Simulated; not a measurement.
# Puckered GeS bilayer (AB) in a perpendicular field

What dipole does a perpendicular field induce in the puckered GeS bilayer (AB), and does the gap follow? A positive field points along +c.

Method: plane-wave DFT, PBE-D3(BJ), built-in PAW.

## (1) The starting structure

The cell holds 8 atoms: 4 Ge and 4 S. Cell: a = 4.470 Å, b = 3.670 Å, c = 46.780 Å, α = 90.0°, β = 90.0°, γ = 90.0°. Regions: layer 1: puckered GeS, 4 atoms (2 Ge and 2 S); layer 2: puckered GeS, 4 atoms (2 Ge and 2 S). Vacuum lies along c.

## (2) Relaxation

The starting cell is a guess, so the in-plane lattice and the atoms are relaxed first, with the slab cut off from its images along the normal.

Contents of input.yaml:

```yaml
crystal:
  lattice:
    - [4.47, 0.0, 0.0]
    - [0.0, 3.67, 0.0]
    - [0.0, 0.0, 46.7799999985]
  atoms:
    - { symbol: Ge, position: [0.06, 0.0, 0.4157759727] }
    - { symbol: S, position: [0.44, 0.5, 0.4179136383] }
    - { symbol: S, position: [0.94, 0.0, 0.4657973493] }
    - { symbol: Ge, position: [0.56, 0.5, 0.467935015] }
    - { symbol: Ge, position: [0.06, 0.5, 0.532064985] }
    - { symbol: S, position: [0.44, 0.0, 0.5342026507] }
    - { symbol: S, position: [0.94, 0.5, 0.5820863617] }
    - { symbol: Ge, position: [0.56, 0.0, 0.5842240273] }
  periodic: [true, true, false]
kpoints:
  mp_grid: { grid: [8, 8, 1] }
hamiltonian:
  xc: pbe
  dispersion: d3bj
scf:
  occupations: { method: fermi_dirac, width: 0.05 }
  convergence: { dr2_threshold: 1.0e-09 }
relax:
  f_tol: 0.004
  max_steps: 90
  cell: {}
output:
  write_potential: true
  write_density: true
  volumetric_format: npy
```

Run with:

```bash
> dft run input.yaml --threads 4 --pin off --max-ram 8192MiB --backend cpu --events-out ev --progress --plain --runs-dir out
```

Then come: atoms held, field 0, start network; atoms held, field 0.05 V/Å; single point, field -0.05 V/Å; single point, field 0.1 V/Å; single point, field -0.1 V/Å; atoms held, field 0.2 V/Å; atoms held, field -0.2 V/Å; single point, field 0.3 V/Å; single point, field -0.3 V/Å; atoms held, field 0.4 V/Å; atoms held, field -0.4 V/Å; response, atoms held. Settings of the main run: cutoff 420 eV, 10×12×1 k-mesh, smearing width 0.02585 eV, 2 layers, stack puckered GeS bilayer (AB), PAW set soft 2.

What does the calculation give for the gap without field; and equivalent conductor thickness, atoms held?

The induced dipole equals that of a perfect conductor 9.76 Å thick, while the outer atoms lie 7.97 Å apart; an out-of-plane ε follows only once a thickness t is chosen, by 1 − 1/ε = 9.76 Å / t. The gap goes from 1.42 eV to 1.35 eV at -0.4 V/Å. With the field reversed the gap is 1.35 eV at 0.4 V/Å.

```
gap without field                          : 1.42 eV
ionisation energy, upper face              : 4.90 eV
electron affinity, upper face              : 3.48 eV
equivalent conductor thickness, atoms held : 9.76 Å
```

Semilocal functionals give gaps that are too small, and excitons are not included. Spin-orbit coupling is left out.

Measured cost of this study's runs, whether or not they are used above (PBE-D3(BJ), GeS, 8 atoms, cutoff 420 eV), all on 4 threads of AMD EPYC 9R14 (Zen 4), shared host:

| run | k-mesh | runs | wall time |
| --- | --- | --- | --- |
| cell relaxation | 8×8×1 | 1 | 2.1 min |
| SCF, bands and DOS | 10×12×1 | 1 | 25 s |
| SCF and bands | 10×12×1 | 10 | 27 to 30 s each |

[Logs are printed without paths, hosts, clocks, repeated set-up lines and the standing remarks that a program may print on its own settings, such as how far it seeks lower states.]

[Hosts, paths, dates, database ids (printed as entryN), source tags and the programs' standing remarks are cut or masked in the printed files.]

[Maps of the electrostatic potential energy from the program leave out the sawtooth potential of an applied field or a dipole correction, so their vacuum need not be flat; planar profiles and work functions include it.]
